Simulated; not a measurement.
# From PBE to G0W0: GaN (honeycomb multilayer), part 2 of 2

Wanted: the gap of GaN (honeycomb multilayer) with a many-body correction, and the time that it takes.

PBE, then G0W0 on it, plane waves, PAW. Known limits of the many-body steps: finite bands, screening cutoff and k mesh; no spin-orbit coupling in G0W0; d shells not analysed; screening cutoff under 40 eV in some runs.

So far. Step 2 (Bands along the symmetry lines): Over mesh and path the gap is 2.041 eV, from k = (0.200, 0.200, 0.000) to k = Γ. The least direct gap found is 2.382 eV, at k = Γ. On the 6×6×1 mesh alone the same run gives 2.104 eV, so that mesh misses an edge of PBE: 2.104 − 2.041 = +0.063 eV. The program's warnings for this run: xc potential rough in thin density. Step 3 (G0W0 on the 6×6×1 mesh): Over all 7 irreducible mesh points the G0W0 gap is 3.707 eV, from k = (0.167, 0.167, 0.000) to k = Γ.

## 4. Spin-orbit coupling

This run has two-component orbitals with spin-orbit coupling.

This step: DFT, PBE with spin-orbit coupling, plane waves, PAW; PAW set soft_1.

Contents of input.yaml:

```yaml
crystal:
  lattice:
    - [3.2666589808, 0.0, 0.0]
    - [-1.6333294904, 2.8290096629, 0.0]
    - [0.0, 0.0, 28.1]
  atoms:
    - { symbol: Ga, position: [0.3333333333, 0.6666666667, 0.4589576017] }
    - { symbol: "N", position: [0.6666666667, 0.3333333333, 0.456421385] }
    - { symbol: Ga, position: [0.6666666667, 0.3333333333, 0.5410423983] }
    - { symbol: "N", position: [0.3333333333, 0.6666666667, 0.543578615] }
  periodic: [true, true, false]
kpoints:
  mp_grid: { grid: [6, 6, 1] }
  band_path:
    path:
      - [0.0, 0.0, 0.0]
      - [0.5, 0.0, 0.0]
      - [0.3333333333, 0.3333333333, 0.0]
      - [0.2, 0.2, 0.0]
    npoints: 1
hamiltonian:
  xc: pbe
  pseudopotentials: { kind: paw_fr, paw: { folder: soft_1 } }
scf:
  occupations: { method: fixed }
  n_extra_bands: 10
magnetization:
  noncollinear: true
  spin_orbit: true
output:
  eigenvalues: true
```

Command:

```bash
$ dft run input.yaml --threads 4 --pin off --max-ram 17510MiB --backend cpu --events-out ev --progress --plain --runs-dir out
```

Numbers of over 12 decimals in the logs are rounded to 6 here.

Log:

```text
[...]
non-collinear run that drives no moment, with spin-orbit: no starting moment large enough to seed its density (crystal.atoms[].spin), no starting occupations that ask for one, no magnetisation constraint and no magnetic field, so the semilocal B_xc is pinned to zero
Crystal: 4 atoms, lattice volume = 259.684 Å³
Basis set: ecut = 420 eV, 5169 PW (Γ)
Bands: 46, of which v1, the nominal top of the filled ones, is band 36 counted from 1 (35 counted from 0)
Symmetry: 12 space group operations + 12 with time reversal
[...]
k-points: 7 of 36
Projection manifold: j_resolved (fully-relativistic pseudo-atomic orbitals)
[...]
SCF iter   1: F=—  HF=-8339.530292 eV  |F-HF|=—  |Δ(HF+E_count)|=         —  Δρ=7.25e-2  dr2=1.67e1  dr2_m=0.00e0 (ungated)  ethr=3.10e-3  |M|=0.00e0 ∫|m|=0.00e0 μB  |m|>n=0.0e0 m-floor=0.0e0 τ_xc=0.0e0  β_m=0.30  ⟨swp⟩=6.3  Hψ=874  notcnv=0  defer=38
[...]
SCF iter   8: F=-8334.820066 eV  HF=-8334.820066 eV  |F-HF|=2.79e-9  |Δ(HF+E_count)|=   1.50e-7  Δρ=3.38e-6  dr2=2.61e-8  dr2_m=0.00e0 (ungated)  ethr=2.78e-10  |M|=0.00e0 ∫|m|=0.00e0 μB  |m|>n=0.0e0 m-floor=0.0e0 τ_xc=0.0e0  ⟨swp⟩=40.9  Hψ=1442  notcnv=0
SCF 1 converged in 8 iterations: F = -8334.820066 eV  dr2 = 2.61e-8
[...]
SCF converged after 8 iterations
Magnetization: |M| = 0.0000 μB,  M = (+0.0000, +0.0000, +0.0000) μB
Absolute magnetization: 0.0000 μB (∫|m|)
  site 0: m = (+0.0000, +0.0000, +0.0000) μB, |m| = 0.0000 μB  (R = 0.78 Å)
  site 1: m = (+0.0000, +0.0000, +0.0000) μB, |m| = 0.0000 μB  (R = 0.78 Å)
  site 2: m = (+0.0000, +0.0000, +0.0000) μB, |m| = 0.0000 μB  (R = 0.78 Å)
  site 3: m = (+0.0000, +0.0000, +0.0000) μB, |m| = 0.0000 μB  (R = 0.78 Å)
Free energy (F): -8334.820066 eV
[...]
Internal energy: -8334.820066 eV  (E = F + TS)
E sigma→0 (E₀):  -8334.820066 eV
Fermi energy:    -5.395202 eV
[...]
--- Band table (eV; the first three rows and the last of 7) ---
  k-point 0: bands = [... 32 lower, -5.6773, -5.6773, -5.6692, -5.6692, -3.2906, -3.2906, -1.6963 (-1.6963°), -1.6963 (-1.6963°), ... 6 higher]
  k-point 1: bands = [... 32 lower, -6.0804, -6.0804, -5.7248, -5.7248, -1.9290, -1.9290, -1.0090 (-1.0090°), -1.0090 (-1.0090°), ... 6 higher]
  k-point 2: bands = [... 32 lower, -6.8259, -6.8259, -5.4287, -5.4287, -0.9592, -0.9592, -0.4915, -0.4915, ... 6 higher]
  k-point 6: bands = [... 32 lower, -6.0253, -6.0253, -6.0188, -6.0188, 0.6957, 0.6957, 0.6988, 0.6988, ... 6 higher]
  ° read free of the cell's end (the report's vacuum.weakly_bound_levels)
```

Elapsed: 6 s, on 4 threads of Arm Neoverse V2, shared host; peak memory 1 GiB.

This step gave:

```yaml
gap: 2.041 eV
valence_top_at: k = (0.200, 0.200, 0.000)
conduction_bottom_at: Γ
least_direct_gap: 2.379 eV
cell_height: 28.10 Å
thickness_between_outer_atoms: 2.449 Å
ionisation_potential_top_face: 5.331 eV
electron_affinity_top_face: 3.290 eV
```

Over mesh and listed points the gap is 2.041 eV, from k = (0.200, 0.200, 0.000) to k = Γ. The least direct gap found is 2.379 eV, at k = Γ. On the 6×6×1 mesh alone the same run gives 2.105 eV, so that mesh misses an edge of PBE+SOC: 2.105 − 2.041 = +0.064 eV. PBE+SOC against PBE: 2.041 − 2.041 = +0.000 eV, with the same mesh, set of files (read in its fully relativistic form for the spin-orbit run) and cutoff, and both edges at the same k points. The spin-orbit run sees mesh and listed points alone, so its gap is an upper bound: the coupling can move an edge off these points, and the change over the zone, its sign included where it is small, is not known.

## 5. The runs together

Each gap is the least one over the points named; times are wall times on shared hosts, not benchmarks. A G0W0 time includes the run's own self-consistent start. Runs with listed points see these and the mesh alone, so an edge that moves elsewhere is missed. Rows marked * are further runs, not shown as steps, whose inputs differ from the G0W0 step on the same start in the columns given; solver thresholds can differ too.

| level | mesh | files, cutoff | bands summed, screening | points | gap (eV) | valence top | conduction bottom | least direct gap (eV) | time |
| --- | --- | --- | --- | --- | --- | --- | --- | --- | --- |
| PBE | 6×6×1 | soft_1 PAW, 420 eV | - | mesh and path | 2.041 | (0.200, 0.200, 0.000) | Γ | 2.382 | 1.7 s |
| PBE+SOC | 6×6×1 | soft_1 PAW, 420 eV | - | mesh and listed points | 2.041 | (0.200, 0.200, 0.000) | Γ | 2.379 | 6 s |
| G0W0@PBE* | 6×6×1 | soft_1 PAW, 420 eV | 145, 36 eV | all 7 irreducible mesh points | 3.601 | (0.167, 0.167, 0.000) | Γ | 3.867 | 12 s |
| G0W0@PBE | 6×6×1 | soft_1 PAW, 420 eV | 327, 65 eV | all 7 irreducible mesh points | 3.707 | (0.167, 0.167, 0.000) | Γ | 3.987 | 41 s |

## 6. What came out

```
PBE gap over mesh and path                      : 2.041 eV, from k = (0.200, 0.200, 0.000) to k = Γ
G0W0@PBE gap over all 7 irreducible mesh points : 3.707 eV, from k = (0.167, 0.167, 0.000) to k = Γ
PBE+SOC gap over mesh and listed points         : 2.041 eV
GW settings                                     : 6×6×1 mesh, 309 empty bands, screening to 65 eV, PAW set soft_1 files
known limits                                    : finite bands, screening cutoff and k mesh; no spin-orbit coupling in G0W0; d shells not analysed; screening cutoff under 40 eV in some runs
```

Over all 7 irreducible mesh points the G0W0 gap is 3.707 eV, from k = (0.167, 0.167, 0.000) to k = Γ. The PBE gap of this run on the mesh is 2.104 eV. The two states that bound the G0W0 gap lie that far apart at the start, so the correction of the gap is 3.707 − 2.104 = +1.603 eV. The valence state moves by −6.037 − (−5.395) = −0.642 eV and the conduction state by −2.330 − (−3.290) = +0.960 eV, on the run's own scale; with 145 bands the edge states move by −0.461 and +1.036 eV, so the split between the edges depends on the bands and cutoff. Over mesh and path, PBE puts the valence top at k = (0.200, 0.200, 0.000), where no G0W0 correction was computed. The G0W0 gap over the whole zone is therefore not known from this run; at its settings it can only be equal to or under the 3.707 eV found, and no correction is carried over from another point. For the start itself the gap is 2.041 eV over mesh and path and 2.104 eV on the mesh of the G0W0 run. From 145 bands and 36 eV to 327 bands and 65 eV the gap moves by 3.707 − 3.601 = +0.106 eV; bands and screening cutoff rise together, so their parts are not told apart. Two runs can't test a law of convergence, so the limit is not known. PBE+SOC against PBE: 2.041 − 2.041 = +0.000 eV, with the same mesh, set of files (read in its fully relativistic form for the spin-orbit run) and cutoff, and both edges at the same k points. The spin-orbit run sees mesh and listed points alone, so its gap is an upper bound: the coupling can move an edge off these points, and the change over the zone, its sign included where it is small, is not known. What spin-orbit coupling does to the G0W0 levels was not computed, so no sum with the G0W0 gap is formed. The G0W0 runs are scalar-relativistic. One-shot GW is known to converge slowly in bands for compounds with shallow d shells. The cell holds Ga; the filling of the d shell and its place against the gap were not analysed here. No pair of G0W0 runs that differ in the mesh alone is shown (6×6×1 is a supercell whose nearest images lie 20 Å apart), so the error from the mesh is not known here. G0W0 is shown with one set of atomic data (soft_1 PAW), so the error from the files is not known here. A screening cutoff under 40 eV is crude: G0W0@PBE with 145 bands at 36 eV.

[Paths, hosts, dates, memory and timing lines, banners, echoed tables and standing remarks are left out of the program output.]

[Logs are printed without paths, hosts, clocks, repeated set-up lines and the standing remarks that a program may print on its own settings, such as how far it seeks lower states.]

[Runs of the session that timed out or met a known fault of the program may be left out.]

[Cells called generated may have been cut or substituted from an entry of the Crystallography Open Database or the Materials Project.]

[Hosts, paths, dates, database ids (printed as entryN), source tags and the programs' standing remarks are cut or masked in the printed files.]
